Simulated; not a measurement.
# ZrPbO3 (model cell, started as cubic perovskite with Zr in the octahedra): following an unstable mode, part 3 of 3

Aim: this structure of ZrPbO3 (model cell, started as cubic perovskite with Zr in the octahedra) is to be tested for unstable modes, and one is followed downhill.

DFT LDA, scalar-relativistic, plane waves, PAW; PAW set soft_1.

So far. Step 4 (The mode frozen in, largest atomic shift 0.32 Å): The run ends at a pressure of -2.34 GPa, with forces up to 0.21 eV/Å. Step 5 (Energy along the mode, all amplitudes (two of the runs …): The lowest of the steps tried is at 0.32 Å, 42.8 meV/atom below the parent; the bottom of the well need not coincide with a step.

### 6. Relaxation from the frozen mode (continued)

Valence density in the ac plane of the conventional cell at fractional y = 0.000, with atoms of Pb and Zr and O within 0.2 Å of it. It is the smooth field of the valence electrons, not physical close to the nuclei.

Ten even steps from '_' (0.1 e/Å³) to '@' (6.5 e/Å³), each cell a mean:
```
++==..______________________::++
..__________________..--::..__..
____________________..::..______
________________________________
::..________....____________..::
@@**::____::##@@--________..==%%
%%++..____..++**::__________--**
..____________________________..
________________________________
____________________..--::______
::..________________..::::__..::
**++..______________________--**
++==..______________________::++
..____..--::__________________..
______..::..____________________
________________________________
::..____________....________..::
@@**::________..**@@==..__..==%%
%%++..________..++**--______--**
..____________________________..
________________________________
______..--::..__________________
::..__..::..__________________::
**++..______________________--**
```
Columns run along a (5.8 Å), rows up along c (14.0 Å), edges of the conventional cell, whose origin can differ from the input's. Atoms in or near the plane, at fractional coordinates: Pb at (0.00, 0.75), Pb at (0.00, 0.25), Zr at (0.00, 0.50), Zr at (0.00, 0.00), O at (0.43, 0.75), O at (0.57, 0.25).

ELF in the ac plane of the conventional cell at fractional y = 0.000, with atoms of Pb and Zr and O within 0.2 Å of it. It is the smooth field of the valence electrons, not physical close to the nuclei.

Ten even steps from '0' (0.04) to '9' (0.80), each cell a mean:
```
7851000002565378
4212210026999633
0012100015899720
2100001101354211
4531268863001344
0242597798202540
1342499897202441
4420146641001234
1000000002576311
0012210016999830
7521200015899536
5861000001343387
7853664100000278
4349998300012113
0159997300012100
2113542011000011
4431001588741244
0254015987972330
1353005998972342
4421001366520134
1125763100000001
0169998300012200
7438997300011136
5852442000000387
```
Columns run along a (5.8 Å), rows up along c (14.0 Å), edges of the conventional cell, whose origin can differ from the input's. Atoms in or near the plane, at fractional coordinates: Pb at (0.00, 0.75), Pb at (0.00, 0.25), Zr at (0.00, 0.50), Zr at (0.00, 0.00), O at (0.43, 0.75), O at (0.57, 0.25).

The distorted start has space group R-3c; the relaxation ends in R-3c.

### 7. The new phase in its own primitive cell

The relaxed structure is symmetrised, reduced to its primitive cell and relaxed tightly, as its phonons need.

input.yaml

```yaml
crystal:
  lattice:
    - [2.8998730536, 1.6742424881, 4.6709769315]
    - [-2.8998730536, 1.6742424881, 4.6709769315]
    - [0.0, -3.3484849763, 4.6709769315]
  atoms:
    - { symbol: Pb, position: [0.75, 0.75, 0.75] }
    - { symbol: Pb, position: [0.25, 0.25, 0.25] }
    - { symbol: Zr, position: [0.5, 0.5, 0.5] }
    - { symbol: Zr, position: [0.0, 0.0, 0.0] }
    - { symbol: O, position: [0.3187898601, 0.75, 0.1812101399] }
    - { symbol: O, position: [0.6812101399, 0.25, 0.8187898601] }
    - { symbol: O, position: [0.1812101399, 0.3187898601, 0.75] }
    - { symbol: O, position: [0.8187898601, 0.6812101399, 0.25] }
    - { symbol: O, position: [0.25, 0.8187898601, 0.6812101399] }
    - { symbol: O, position: [0.75, 0.1812101399, 0.3187898601] }
kpoints:
  mp_grid: { grid: [6, 6, 6] }
hamiltonian:
  xc: lda
  pseudopotentials: { kind: paw, paw: { folder: soft_1 }, xc_functional: pbe }
scf:
  occupations: { method: fixed }
output:
  forces: true
  stress: true
  eigenvalues: true
relax:
  adjacent_minimum: "off"
  f_tol: 0.001
  max_steps: 60
  cell: { stress_tol: 0.01 }
```

Command:

```bash
$ dft run input.yaml --threads 4 --pin off --max-ram 16384MiB --backend cpu --events-out ev --progress --plain --runs-dir out
```

Numbers of over 12 decimals in the logs are rounded to 6 here.

Log:

```text
[...]
Crystal: 10 atoms, lattice volume = 136.068 Å³
Basis set: ecut = 420 eV, 2703 PW (Γ)
Bands: 54, of which v1, the nominal top of the filled ones, is band 44 counted from 1 (43 counted from 0)
Symmetry: 12 space group operations
[...]
k-points: 32 of 216
[...]
- { symbol: Zr, position: [0.500000, 0.500000, 0.5] }
    - { symbol: Zr, position: [0.0, 0.0, 0.0] }
    - { symbol: O, position: [0.318790, 0.75, 0.181210] }
    - { symbol: O, position: [0.681210, 0.250000, 0.818790] }
    - { symbol: O, position: [0.1812101399, 0.3187898601, 0.75] }
    - { symbol: O, position: [0.818790, 0.6812101399, 0.250000] }
    - { symbol: O, position: [0.250000, 0.818790, 0.6812101399] }
    - { symbol: O, position: [0.750000, 0.181210, 0.318790] }
[key lines of the parts left out:]
SCF converged after 5 iterations
Free energy (F): -34705.021236 eV
Fermi energy:    10.505980 eV
P = ⅓ Tr σ = -0.0022 GPa (-0.022 kbar)
```

Run time: 8.7 s. Hardware: 4 threads of Arm Neoverse V1, shared host; peak memory 0.57 GiB; 33 s of CPU time.

Little changed from the start: no atom moved by 0.005 Å and no cell edge by 0.1 %.

Numbers from this step:

```yaml
pressure: -0.002158 GPa
direct_gap_on_mesh: 2.695 eV
```

The largest force component left is 0.12 meV/Å and the pressure is -0.002 GPa, within the tolerances set. The cell now holds 13.61 Å³/atom.

### 8. Results

```yaml
unstable_mode_of_the_parent: q = (-0.5, -0.5, -0.5), 193i cm⁻¹
depth_at_the_lowest_point_sampled: 42.8 meV/atom
largest_atomic_shift_at_that_point: 0.32 Å
space_group_reached_within_0p01_a: R-3c
energy_gained_over_the_parent_first_relaxation_on_the_mesh_of_the_frozen_mode: 50.6 meV/atom
volume_per_atom_phase_reached: 13.6 Å³
gap_on_the_k_mesh_phase_reached: 2.69 eV
```

Along this mode the structure falls into R-3c, 50.6 meV/atom below the parent. At the parent's cell the well is 42.80 meV/atom deep on the steps tried, with its lowest point at a shift of 0.32 Å. Relaxing atoms and cell changes the gain by +7.79 meV/atom against the lowest step (energies at zero smearing). The modes of the phase reached were not computed on this path. Of the 4 patterns followed to their end from this parent, this one ends 3.72 meV/atom above the lowest, Imma. Each path keeps the symmetry of its pattern, so a lower phase may lie along a pattern not tried. Spin-orbit coupling is left out, which can matter for the heavy elements here. The PAW files were made for PBE and serve the other functionals too. The starting cell was built on a prototype and not taken from a measurement, so the phase need not exist.

[Logs are printed without paths, hosts, clocks, repeated set-up lines and the standing remarks that a program may print on its own settings, such as how far it seeks lower states.]

[Hosts, paths, dates, database ids (printed as entryN), source tags and the programs' standing remarks are cut or masked in the printed files.]
